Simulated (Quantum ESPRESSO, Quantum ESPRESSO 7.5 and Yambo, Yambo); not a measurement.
**Quasiparticle gap of SnS2 (1T monolayer) in Yambo**

Aim: the G0W0 gap of SnS2 (1T monolayer) on PBE, step by step.

Program: Quantum ESPRESSO 7.5 and Yambo 5.3.0. Level of theory: PBE and many-body steps on it, plane waves. Results are calculated unless marked as measured.

Most raw output is cut from this account.

## Step 1: Starting point

The cell holds 3 atoms: 1 Sn and 2 S. Cell: a = 3.705 Å, b = 3.705 Å, c = 15.000 Å, α = 90.0°, β = 90.0°, γ = 120.0°. Vacuum lies along c.

The structure was relaxed with PBE. The runs that relaxed it are not among those shown.

## Step 2: Ground state

This step: Quantum ESPRESSO 7.5; DFT, PBE, plane waves, norm-conserving pseudopotentials.

The ground-state density comes first.

pw.in

```
&control
  calculation = 'scf'
  prefix = 'x'
  outdir = 'o'
  pseudo_dir = 'pseudo'
/
&system
  ibrav = 0
  nat = 3
  ntyp = 2
  ecutwfc = 84.0
  nbnd = 22
  force_symmorphic = .true.
/
&electrons
  conv_thr = 1e-10
  electron_maxstep = 80
  mixing_beta = 0.5
/
ATOMIC_SPECIES
  Sn 118.71 Sn.upf
  S 32.06 S.upf
CELL_PARAMETERS angstrom
  3.7049653027 -0.0000000002 0.0000000000
  -1.8524826512 3.2085940724 0.0000000000
  0.0000000000 0.0000000000 15.0000000000
ATOMIC_POSITIONS crystal
  Sn 0.0000000000 0.0000000000 0.5000000000
  S 0.3333333333 0.6666666667 0.5986856542
  S 0.6666666667 0.3333333333 0.4013143458
K_POINTS automatic
  9 9 1 0 0 0
```

Started as:

```bash
$ OMP_NUM_THREADS=1 mpirun -n 8 pw.x -nk 8 -in pw.in > pw.out
```

Run time: 19 s. Hardware: 8 MPI ranks of Arm Neoverse V2, shared host; peak memory 1.1 GiB; 2.4 min of CPU time.

Numbers from this step:

| Property | Result |
| --- | --- |
| total energy | -6631.0029 eV |
| gap | 1.627 eV |
| k of the valence top | 0, 0.1111, 0 |
| k of the conduction bottom | 0, 0.4444, 0 |
| least direct gap | 1.844 eV |

The gap is indirect, with the least direct gap 0.22 eV higher.

## Step 3: Bands along the symmetry lines

The cheap functional maps the bands first; the places of the edges decide which points the dearer methods must see.

pw.in

```
&control
  calculation = 'bands'
  prefix = 'x'
  outdir = 'o'
  pseudo_dir = 'pseudo'
/
&system
  ibrav = 0
  nat = 3
  ntyp = 2
  ecutwfc = 84.0
  nbnd = 23
  force_symmorphic = .true.
/
&electrons
  conv_thr = 1e-9
  electron_maxstep = 80
  diago_full_acc = .true.
  diago_thr_init = 5e-6
/
ATOMIC_SPECIES
  Sn 118.71 Sn.upf
  S 32.06 S.upf
CELL_PARAMETERS angstrom
  3.7049653027 -0.0000000002 0.0000000000
  -1.8524826512 3.2085940724 0.0000000000
  0.0000000000 0.0000000000 15.0000000000
ATOMIC_POSITIONS crystal
  Sn 0.0000000000 0.0000000000 0.5000000000
  S 0.3333333333 0.6666666667 0.5986856542
  S 0.6666666667 0.3333333333 0.4013143458
K_POINTS crystal
  25
  0.00000000 0.00000000 0.00000000 1
  0.06250000 0.00000000 0.00000000 1
  0.12500000 0.00000000 0.00000000 1
  0.18750000 0.00000000 0.00000000 1
  0.25000000 0.00000000 0.00000000 1
  0.31250000 0.00000000 0.00000000 1
  0.37500000 0.00000000 0.00000000 1
  0.43750000 0.00000000 0.00000000 1
  0.50000000 0.00000000 0.00000000 1
  0.47916667 0.04166667 0.00000000 1
  0.45833333 0.08333333 0.00000000 1
  0.43750000 0.12500000 0.00000000 1
  0.41666666 0.16666666 0.00000000 1
  0.39583333 0.20833333 0.00000000 1
  0.37500000 0.25000000 0.00000000 1
  0.35416666 0.29166666 0.00000000 1
  0.33333333 0.33333333 0.00000000 1
  0.29166666 0.29166666 0.00000000 1
  0.25000000 0.25000000 0.00000000 1
  0.20833333 0.20833333 0.00000000 1
  0.16666666 0.16666666 0.00000000 1
  0.12500000 0.12500000 0.00000000 1
  0.08333333 0.08333333 0.00000000 1
  0.04166667 0.04166667 0.00000000 1
  0.00000000 0.00000000 0.00000000 1
```

Wall time 11 s (8 MPI ranks); peak memory 0.97 GiB; 77 s of CPU time.

This step gave:

```yaml
gap: 1.564 eV
k_of_the_valence_top: 0.125, 0, 0
k_of_the_conduction_bottom: 0.5, 0, 0
least_direct_gap: 1.797 eV
```

The gap is 1.564 eV, −0.064 eV from the run before at this level.

Electronic bands along the path, in eV, zero at the top of the highest filled band:

| point | band 14 | band 15 | band 16 | band 17 | band 18 | band 19 | band 20 | band 21 |
| --- | --- | --- | --- | --- | --- | --- | --- | --- |
| Γ | -0.46 | -0.46 | -0.10 | -0.10 | 2.30 | 3.80 | 5.40 | 5.40 |
| halfway | -1.60 | -1.51 | -0.51 | -0.06 | 2.53 | 4.88 | 6.21 | 6.35 |
| M | -2.16 | -1.90 | -0.43 | -0.23 | 1.56 | 4.80 | 6.41 | 6.43 |
| halfway | -2.92 | -2.21 | -0.65 | -0.39 | 2.30 | 5.80 | 6.20 | 6.68 |
| K | -3.41 | -2.99 | -0.56 | -0.56 | 2.64 | 6.18 | 6.18 | 7.45 |
| halfway | -2.55 | -1.20 | -0.74 | -0.27 | 2.81 | 5.53 | 5.91 | 6.33 |
| Γ | -0.46 | -0.46 | -0.10 | -0.10 | 2.30 | 3.80 | 5.40 | 5.40 |

## Step 4: Empty states on the mesh, 6×6×1 mesh, 100 bands

The sums over transitions need many empty states on a uniform mesh; this step solves for them.

pw.in

```
&control
  calculation = 'nscf'
  prefix = 'x'
  outdir = 'o'
  pseudo_dir = 'pseudo'
/
&system
  ibrav = 0
  nat = 3
  ntyp = 2
  ecutwfc = 84.0
  nbnd = 100
  force_symmorphic = .true.
/
&electrons
  conv_thr = 1e-9
  electron_maxstep = 80
  diago_full_acc = .true.
  diago_thr_init = 5e-6
/
ATOMIC_SPECIES
  Sn 118.71 Sn.upf
  S 32.06 S.upf
CELL_PARAMETERS angstrom
  3.7049653027 -0.0000000002 0.0000000000
  -1.8524826512 3.2085940724 0.0000000000
  0.0000000000 0.0000000000 15.0000000000
ATOMIC_POSITIONS crystal
  Sn 0.0000000000 0.0000000000 0.5000000000
  S 0.3333333333 0.6666666667 0.5986856542
  S 0.6666666667 0.3333333333 0.4013143458
K_POINTS automatic
  6 6 1 0 0 0
```

Started as:

```bash
$ OMP_NUM_THREADS=1 mpirun -n 8 pw.x -nk 4 -in pw.in > pw.out
```

Wall time 22 s (8 MPI ranks); peak memory 1 GiB; 2.7 min of CPU time.

Numbers from this step:

- gap: 1.563 eV
- k of the valence top: 0, 0.1667, 0
- k of the conduction bottom: 0, -0.5, 0
- least direct gap: 1.797 eV
- k points computed: 7
- lowest point of the top converged band, above the valence top: 34.55 eV

On this mesh the gap is 1.563 eV.

## Step 5: Conversion and set-up

This step: Yambo 5.3.0; conversion and set-up on PBE, plane waves, norm-conserving pseudopotentials.

The states are converted to the many-body program's format and the q mesh is built.

Started as:

```bash
$ (cd o/x.save; p2y > p2y.log; mv SAVE ../..); yambo > setup.log
```

## Step 6: Screening and self-energy, 6×6×1 mesh, 100 bands, screening to 108.8 eV

Now the one-shot GW correction: screening in the RPA, then the self-energy of the levels asked for.

This step: G0W0 on PBE, plane waves, norm-conserving pseudopotentials.

gw1.in

```
HF_and_locXC
gw0
dyson
ppa
em1d
rim_cut
rim_w
RandQpts= 3000000
RandGvec= 100 RL
CUTGeo= "slab z"
RandGvecW= 9 RL
EXXRLvcs= 84 Ry
VXCRLvcs= 336 Ry
Chimod= "HARTREE"
% BndsRnXp
 1 | 100 |
%
NGsBlkXp= 8 Ry
% LongDrXp
 1 | 1 | 0 |
%
% GbndRnge
 1 | 100 |
%
DysSolver= "n"
ExtendOut
PPAPntXp= 27.21138 eV
% QPkrange
 2 | 2 | 16 | 19 |
 4 | 4 | 16 | 19 |
 1 | 1 | 16 | 19 |
%
```

Started as:

```bash
$ OMP_NUM_THREADS=2 mpirun -n 4 yambo -F gw1.in -J gw1 -C gw1 > gw1.log
```

This step gave:

```
G0W0 gap on the points computed              : 3.117 eV
starting gap on the mesh                     : 1.563 eV
k of the valence top                         : 0, 0.1667, 0
k of the conduction bottom                   : 0, -0.5, 0
least direct G0W0 gap on the computed points : 3.400 eV
Z at the valence top                         : 0.7561
Z at the conduction bottom                   : 0.7826
```

The gap on the mesh goes from 1.56 eV to 3.12 eV, a correction of +1.55 eV. The start differs from the 1.63 eV found before because the two sample other k points.

Limits: finite bands, cutoff and mesh; no spin-orbit coupling. v1 is the top filled band, c1 the lowest empty one. The levels before and after the correction (eV, zero at the valence-band top of each column):

```csv
,conduction bottom,valence top
Kohn-Sham,1.56,0.00
G0W0,3.12,0.00
```

```
                    level  energy (eV)
Kohn-Sham  (0 0.167 0) v2       -0.613
Kohn-Sham  (0 0.167 0) v1        0.000
Kohn-Sham  (0 0.167 0) c1        2.837
Kohn-Sham  (0 0.167 0) c2        4.634
Kohn-Sham   (0 -0.5 0) v2       -0.429
Kohn-Sham   (0 -0.5 0) v1       -0.234
Kohn-Sham   (0 -0.5 0) c1        1.563
Kohn-Sham   (0 -0.5 0) c2        4.796
     G0W0  (0 0.167 0) v2       -0.844
     G0W0  (0 0.167 0) v1        0.000
     G0W0  (0 0.167 0) c1        4.515
     G0W0  (0 0.167 0) c2        6.137
     G0W0   (0 -0.5 0) v2       -0.613
     G0W0   (0 -0.5 0) v1       -0.283
     G0W0   (0 -0.5 0) c1        3.117
     G0W0   (0 -0.5 0) c2        6.277
```

## Step 7: Where the time went

Times are wall times on the hardware named with each run, good to a factor of about two.

```csv
step,time,memory (GiB)
ground state,19 s,1.1
bands along the symmetry lines,11 s,0.97
empty states on the mesh,22 s,1.0
```

## Step 8: Outcome

| Item | Value |
| --- | --- |
| PBE gap | 1.56 eV, indirect |
| G0W0 gap on the mesh | 3.12 eV |
| GW settings | 6×6×1 mesh, 100 bands, screening to 108.8 eV, Godby-Needs plasmon pole |
| known limits | not at the basis limit; no spin-orbit coupling |

G0W0 moves the gap on the mesh from 1.56 eV to 3.12 eV (+1.55 eV), with Z of 0.76 and 0.78 at the edges. Only 3 of the mesh's irreducible points were corrected, so a valley elsewhere could overtake. The dearest step here is «screening and self-energy». Bands and cutoff are finite, so the gap is not at the basis limit. The miss can reach some tenths of an eV and take either sign; the mesh is an error of its own. In the G0W0 run levels were corrected at 3 k points alone, so a gap called «on the mesh» is the least over those, and an edge elsewhere would be missed. The many-body steps are scalar-relativistic: spin-orbit coupling is not in them.

[Paths, hosts, dates, memory and timing lines, banners, echoed tables and standing remarks are left out of the program output.]

[Logs are printed without paths, hosts, clocks, repeated set-up lines and the standing remarks that a program may print on its own settings, such as how far it seeks lower states.]

[Runs of the session that timed out or met a known fault of the program may be left out.]

[Hosts, paths, dates, database ids (printed as entryN), source tags and the programs' standing remarks are cut or masked in the printed files.]
